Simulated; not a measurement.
Entries from a set of simulations; values are calculated unless marked as measured.

```json
{"subject": "Simulated STM of Pb(110)-(2x1)-O added row", "lattice_ang": [[4.95, 0.0, 0.0], [0.0, 7.0004, 0.0], [0.0, 0.0, 24.1004]], "atoms": [["Pb", 0.0, 0.0, 0.3527], ["Pb", 0.0, 0.5, 0.3527], ["Pb", 0.5, 0.25, 0.4253], ["Pb", 0.5, 0.75, 0.4253], ["Pb", 0.0, 0.0, 0.5016], ["Pb", 0.0, 0.5, 0.4873], ["Pb", 0.5, 0.2446, 0.5727], ["Pb", 0.5, 0.7554, 0.5727], ["Pb", 0.0, 0.0, 0.6413], ["O", 0.5, 0.0, 0.6363]], "method": "plane-wave DFT, r2SCAN, built-in PAW; Tersoff-Hamann images (and 4 further levels or steps)", "program": "unnamed code", "settings_of_one_run": "cutoff 500 eV, 12×10×1 k-mesh, Fermi-Dirac occupations, smearing width 0.05 eV, surface Pb(110)-(2x1)-O added row, biases (-0.2, -0.7, -1.5, 0.2, 0.7, 1.5) V, heights (3, 5) Å, PAW set soft 2", "cost": "6 runs, 16 min in all on 4 threads of AMD EPYC 9R14 (Zen 4), shared host (the runs of this entry)", "notes": "The program’s warnings: xc potential rough in thin density. The in-plane cell was held at the value typed in, not relaxed. Spin-orbit coupling is left out, which matters for the bands of elements this heavy.", "results": {"work_function": "3.61 eV", "filled_states_sample_bias_minus_0p2_v_setpoint_the_mean_density_at_3_a": "corrugation 1.2 Å, highest 1.0 Å off the nearest upper atom (Pb)", "filled_states_sample_bias_minus_0p2_v_setpoint_the_mean_density_at_5_a": "corrugation 0.46 Å, highest 1.6 Å off the nearest upper atom (Pb)", "filled_states_sample_bias_minus_0p7_v_setpoint_the_mean_density_at_3_a": "corrugation 1.2 Å, highest over Pb", "filled_states_sample_bias_minus_0p7_v_setpoint_the_mean_density_at_5_a": "corrugation 0.48 Å, highest over Pb", "filled_states_sample_bias_minus_1p5_v_setpoint_the_mean_density_at_3_a": "corrugation 1.5 Å, highest over Pb", "filled_states_sample_bias_minus_1p5_v_setpoint_the_mean_density_at_5_a": "corrugation 0.85 Å, highest over Pb", "empty_states_sample_bias_plus_0p2_v_setpoint_the_mean_density_at_3_a": "corrugation 1.4 Å, highest over Pb", "empty_states_sample_bias_plus_0p2_v_setpoint_the_mean_density_at_5_a": "corrugation 0.85 Å, highest over Pb", "empty_states_sample_bias_plus_0p7_v_setpoint_the_mean_density_at_3_a": "corrugation 1.2 Å, highest over Pb", "empty_states_sample_bias_plus_0p7_v_setpoint_the_mean_density_at_5_a": "corrugation 0.68 Å, highest over Pb", "empty_states_sample_bias_plus_1p5_v_setpoint_the_mean_density_at_3_a": "corrugation 1.6 Å, highest over Pb", "empty_states_sample_bias_plus_1p5_v_setpoint_the_mean_density_at_5_a": "corrugation 1.0 Å, highest over Pb"}}
```

[Logs are printed without paths, hosts, clocks, repeated set-up lines and the standing remarks that a program may print on its own settings, such as how far it seeks lower states.]

[Hosts, paths, dates, database ids (printed as entryN), source tags and the programs' standing remarks are cut or masked in the printed files.]
